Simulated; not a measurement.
In doubt: masses and optical values from hybrid runs of this build are listed as unsure, which bears on the screening that GW takes from such a start.

Rows from a G0W0 calculation on Al2Se3 (alpha (ferroelectric) quintuple layer) (G0W0 on HSE06, plane waves, PAW; PAW set soft_1; 6×6×1 mesh, 245 empty bands, screening to 39 eV, PAW set soft_1 files), in eV. Spin-orbit coupling is left out.

```tsv
row	k	band	start	Σx	Σc at the solution	Vxc
A	(0.000, 0.167, 0.000)	v1	-6.195	-17.442	1.828	-15.566
B	(0.000, -0.500, 0.000)	v1	-6.623	-17.165	1.901	-15.177
C	(0.000, 0.167, 0.000)	c2	-1.860	-7.218	-3.192	-11.130
D	(0.000, -0.500, 0.000)	c1	-3.779	-6.641	-3.030	-10.317
E	(0.000, -0.500, 0.000)	c2	-3.219	-7.302	-2.987	-11.017
F	(0.000, 0.167, 0.000)	c1	-2.703	-7.781	-3.124	-11.685
```

Work out each quasiparticle level and how far it moved.

The quasiparticle equation reads E = start + Σx + Σc(E) − Vxc.

```tsv
row	E (eV)	shift (eV)
A	-6.243	−0.048
B	-6.709	−0.086
C	-1.140	+0.720
D	-3.132	+0.646
E	-2.491	+0.728
F	-1.923	+0.780
```

The gap over the computed points goes from 2.42 eV to 3.11 eV.

Limits: not at the basis limit; coarse mesh for a sheet; no spin-orbit coupling.

The run (G0W0, HSE06, Al2Se3, 5 atoms, k-mesh 6×6×1, cutoff 420 eV, 245 empty bands, screening cutoff 39 eV, contour deformation) took 8.1 min on 4 threads of Arm Neoverse V1, shared host.

[Paths, hosts, dates, memory and timing lines, banners, echoed tables and standing remarks are left out of the program output.]

[Logs are printed without paths, hosts, clocks, repeated set-up lines and the standing remarks that a program may print on its own settings, such as how far it seeks lower states.]

[Runs of the session that timed out or met a known fault of the program may be left out.]

[Cells called generated may have been cut or substituted from an entry of the Crystallography Open Database or the Materials Project.]

[Hosts, paths, dates, database ids (printed as entryN), source tags and the programs' standing remarks are cut or masked in the printed files.]
